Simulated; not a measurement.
# The F-CC-F chair bilayer (AA) between two gates, part 2 of 2

How does the F-CC-F chair bilayer (AA) take up charge from its gate?

Plane-wave DFT, PBE-D3(BJ), built-in PAW.

So far. Step 9 (Gated layer, added electrons -15×10¹³ per cm²): Against the uncharged case this takes -9.56 V.

### 11. Relaxing the charged layer, added electrons -15×10¹³ per cm²

This step: plane-wave DFT, PBE-D3(BJ), built-in PAW.

The charge changes the bonds and the gates pull on the outer atoms, so the atoms are relaxed, with one height held.

File input.yaml:

```yaml
crystal:
  lattice:
    - [2.5978510607, 0.0, 0.0]
    - [-1.2989255304, 2.2498050139, 0.0]
    - [0.0, 0.0, 48.1736008508]
  atoms:
    - { symbol: F, position: [0.6666666667, 0.3333333333, 0.4047860167] }
    - { symbol: C, position: [0.6666666667, 0.3333333333, 0.4332547376] }
    - { symbol: C, position: [0.3333333333, 0.6666666667, 0.4434710898] }
    - { symbol: F, position: [0.3333333333, 0.6666666667, 0.4719334672] }
    - { symbol: F, position: [0.6666666667, 0.3333333333, 0.5280665328] }
    - { symbol: C, position: [0.6666666667, 0.3333333333, 0.5565289102] }
    - { symbol: C, position: [0.3333333333, 0.6666666667, 0.5667452624] }
    - { symbol: F, position: [0.3333333333, 0.6666666667, 0.5952139833] }
  periodic: [true, true, false]
  symmetry: { detect: true }
total_charge: 0.08767
kpoints:
  mp_grid: { grid: [24, 24, 1] }
hamiltonian:
  xc: pbe
  dispersion: d3bj
scf:
  occupations: { method: fermi_dirac, width: 0.05 }
  convergence: { dr2_threshold: 1.0e-09 }
relax:
  f_tol: 0.003
  max_steps: 50
  constraints: [{ site: 4, fix: z }]
external_charges:
  - { charge: 0, barrier: 10, axis: 3, height: 33.174, sigma: 0.25 }
  - { charge: -0.043835, axis: 3, height: 34.674, sigma: 0.5 }
  - { charge: 0, barrier: 10, axis: 3, height: 15.0, sigma: 0.25 }
  - { charge: -0.043835, axis: 3, height: 13.5, sigma: 0.5 }
output:
  write_potential: true
  write_density: true
  volumetric_format: npy
```

Run with:

```console
> dft run input.yaml --threads 4 --pin off --max-ram 6144MiB --backend cpu --events-out ev --progress --plain --runs-dir out
```

The job ended after 3.5 min (4 threads of Intel Xeon 6975P-C (Granite Rapids), shared host; peak memory 0.91 GiB).

The run ended with an error.

The program's message: “Error: external_charges[3], a sheet, lies 3.80 Å from atom 0 (F), within 0.96 Å plus six of its widths, and a PAW file's own terms there do not include the sheet; place the sheet farther away”

### 12. Relaxing the charged layer, added electrons 15×10¹³ per cm²

input.yaml: that of step 11 with these lines changed.

```diff
@@ -16,3 +16,3 @@
   symmetry: { detect: true }
-total_charge: 0.08767
+total_charge: -0.08767
 kpoints:
@@ -31,5 +31,5 @@
   - { charge: 0, barrier: 10, axis: 3, height: 33.174, sigma: 0.25 }
-  - { charge: -0.043835, axis: 3, height: 34.674, sigma: 0.5 }
+  - { charge: 0.043835, axis: 3, height: 34.674, sigma: 0.5 }
   - { charge: 0, barrier: 10, axis: 3, height: 15.0, sigma: 0.25 }
-  - { charge: -0.043835, axis: 3, height: 13.5, sigma: 0.5 }
+  - { charge: 0.043835, axis: 3, height: 13.5, sigma: 0.5 }
 output:
```

The job ended after 2.8 min (4 threads; peak memory 0.9 GiB).

The run ended with an error before the relaxation met all its tests.

The program's message: “Error: external_charges[3], a sheet, lies 3.92 Å from atom 0 (F), within 0.96 Å plus six of its widths, and a PAW file's own terms there do not include the sheet; place the sheet farther away”

### 13. A changed input

A run with a changed input: it repeats the earlier run at 3 × 10¹³ added electrons per cm² with basis.ecutwfc to 500 eV and scf.algorithm to density_mixing.

input.yaml, the sections that differ from step 12:

```yaml
total_charge: -0.017534
kpoints:
  mp_grid: { grid: [48, 48, 1] }
scf:
  occupations: { method: fermi_dirac, width: 0.05 }
  convergence: { dr2_threshold: 1.0e-10 }
  algorithm: density_mixing
output:
  forces: true
  eigenvalues: true
  write_potential: true
  write_density: true
  volumetric_format: npy
external_charges:
  - { charge: 0, barrier: 10, axis: 3, height: 33.174, sigma: 0.25 }
  - { charge: 0.008767, axis: 3, height: 34.674, sigma: 0.5 }
  - { charge: 0, barrier: 10, axis: 3, height: 15.0, sigma: 0.25 }
  - { charge: 0.008767, axis: 3, height: 13.5, sigma: 0.5 }
basis:
  ecutwfc: "500 eV"
# crystal, hamiltonian: as in step 12
# relax: removed
```

Elapsed: 91 s, on 4 threads; peak memory 2 GiB; 6 min of CPU time.

Numbers from this step:

- energy at zero smearing: -4233.3687 eV
- potential beyond the upper barrier and gate, less the barrier, from the Fermi level: 2.916 eV

Force by atom:

| atom | x (eV/Å) | y (eV/Å) | z (eV/Å) | size |
| --- | --- | --- | --- | --- |
| F1 | 0.000 | 0.000 | -0.102 | 0.102 |
| C2 | 0.000 | 0.000 | 0.134 | 0.134 |
| C3 | 0.000 | 0.000 | -0.047 | 0.047 |
| F4 | 0.000 | 0.000 | 0.014 | 0.014 |
| F5 | 0.000 | 0.000 | -0.014 | 0.014 |
| C6 | 0.000 | 0.000 | 0.047 | 0.047 |
| C7 | 0.000 | 0.000 | -0.134 | 0.134 |
| F8 | 0.000 | 0.000 | 0.102 | 0.102 |

| quantity | this run | earlier run | difference |
| --- | --- | --- | --- |
| potential beyond the upper barrier and gate, less the barrier, from the Fermi level (eV) | 2.916 | 2.919 | -0.0022 |

Nothing in the table moves by 0.01 in its unit.

### 14. Varying the input

This step: plane-wave DFT, PBE-D3(BJ), built-in PAW, but for the change named below.

Another changed input: it repeats the earlier run at 3 × 10¹³ added electrons per cm² with hamiltonian.pseudopotentials to kind: paw, source: jth.

input.yaml: that of step 13 with these lines changed.

```diff
@@ -22,2 +22,3 @@
   dispersion: d3bj
+  pseudopotentials: { kind: paw, source: jth }
 scf:
@@ -25,3 +26,2 @@
   convergence: { dr2_threshold: 1.0e-10 }
-  algorithm: density_mixing
 output:
@@ -37,3 +37 @@
   - { charge: 0.008767, axis: 3, height: 13.5, sigma: 0.5 }
-basis:
-  ecutwfc: "500 eV"
```

Run time: 6.1 s. Hardware: 4 threads; peak memory 0.89 GiB.

The program refused the input before any cycle.

### 15. Outcome

```yaml
gap_with_uncharged_gates: 3.09 eV
gate_voltage_at_15x1e13_holes_per_cm2: -9.56 V
gate_voltage_at_15x1e13_electrons_per_cm2: +9.43 V
total_capacitance_near_11p5x1e13_holes_per_cm2: 3.01 µF/cm²
```

In words: Putting 15×10¹³ holes per cm² on the layer takes -9.56 V on the gates; how far the Fermi level moves against the bands is taken for single layers without spin and with an even electron count alone. Between the first holes and the first electrons the voltage runs over 6.32 V: the drop across the plates for that charge, plus the way of the Fermi level through the region of the 3.09 eV gap. The zero of the voltage lies where the smearing puts the uncharged Fermi level. Plates 6 Å apart on both sides would give 2.95 µF/cm² in vacuum; the computed total runs from 1.5 to 3.19 µF/cm². A value over that of the plates means that the screening charge has its centre outside the outer atoms; a low density of states works the other way. Few carriers sample few k-points, so the slopes at the lowest densities depend on the mesh and on the temperature. The gates are charged sheets behind model barriers, not atoms.

[Logs are printed without paths, hosts, clocks, repeated set-up lines and the standing remarks that a program may print on its own settings, such as how far it seeks lower states.]

[Hosts, paths, dates, database ids (printed as entryN), source tags and the programs' standing remarks are cut or masked in the printed files.]

[Maps of the electrostatic potential energy from the program leave out the sawtooth potential of an applied field or a dipole correction, so their vacuum need not be flat; planar profiles and work functions include it.]
